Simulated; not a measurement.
# Calculated records

## Localised basis functions on 1T-MgBr2 antidot lattice, bare edges (41 atoms)

The cell holds 41 atoms: 15 Mg and 26 Br. Its edges and angles: a = 15.280 Å, b = 13.233 Å, c = 15.000 Å, α = 90.0°, β = 90.0°, γ = 90.0°. It derives from MgBr2 (1T-MgBr2). 1T-MgBr2 (a = 3.82 A), rectangular cell with x along the zigzag direction; 4 x 2 cells with a hole of radius 3.5 A, 12 A of vacuum; not relaxed, displaced by a Gaussian of 0.02 A. Vacuum lies along c. The structure's axis is a.

- method: Kohn-Sham DFT, PBE, PAW (set soft_2), plane waves (and 4 further levels or steps)
- program: unnamed code
- settings of one run: cutoff 420 eV, 1×1×1 k-mesh, Gaussian occupations, smearing width 0.05 eV, threads 8, repeats 1×1×1
- cost: 12 runs, 11 min in all on 8 threads of Arm Neoverse V1, shared host (the runs of this entry)
- notes: One k-point samples the zone, so gaps and level spacings can miss the band edges. The program’s warnings: xc potential rough in thin density. 2 levels are partly filled by over 2 % (at Γ alone), and the list of levels jumps by 3.3 eV between -3.93 and -0.67 eV: the Fermi level sits among few, sparse states, as at a band edge, among defect levels or in a metal whose levels bunch into shells on a coarse mesh. The geometry was built by rule, was displaced at random and isn’t relaxed at this level: its force components are 0.17 eV/Å r.m.s. Beside vacuum, support functions can miss their usual error bounds without a warning. The main run has no spin polarisation, so any moments at edges, vacancies or dangling bonds can’t form in it. The Brillouin zone is sampled at Γ only, in a cell whose shortest periodic width is 13 Å, which is coarse for a cell with partly filled levels.
- free energy per atom: -2470.0495 eV/atom
- r.m.s. force component: 0.1697 eV/Å
- potential in mid-vacuum, over the Fermi level: 3.492 eV
- wall time of the 12 DFT runs: 11 min

Against plane waves at 750 eV, the forces differ by 0.12 meV/Å (0.069 %) with support functions medium, and by 0.034 meV/Å in the closest run (support functions high). At 41 atoms the fastest of the runs at a preset level, support functions low, takes 0.98 times the time of plane waves, in 11 SCF cycles against 24.

[Hosts, paths, dates, database ids (printed as entryN), source tags and the programs' standing remarks are cut or masked in the printed files.]
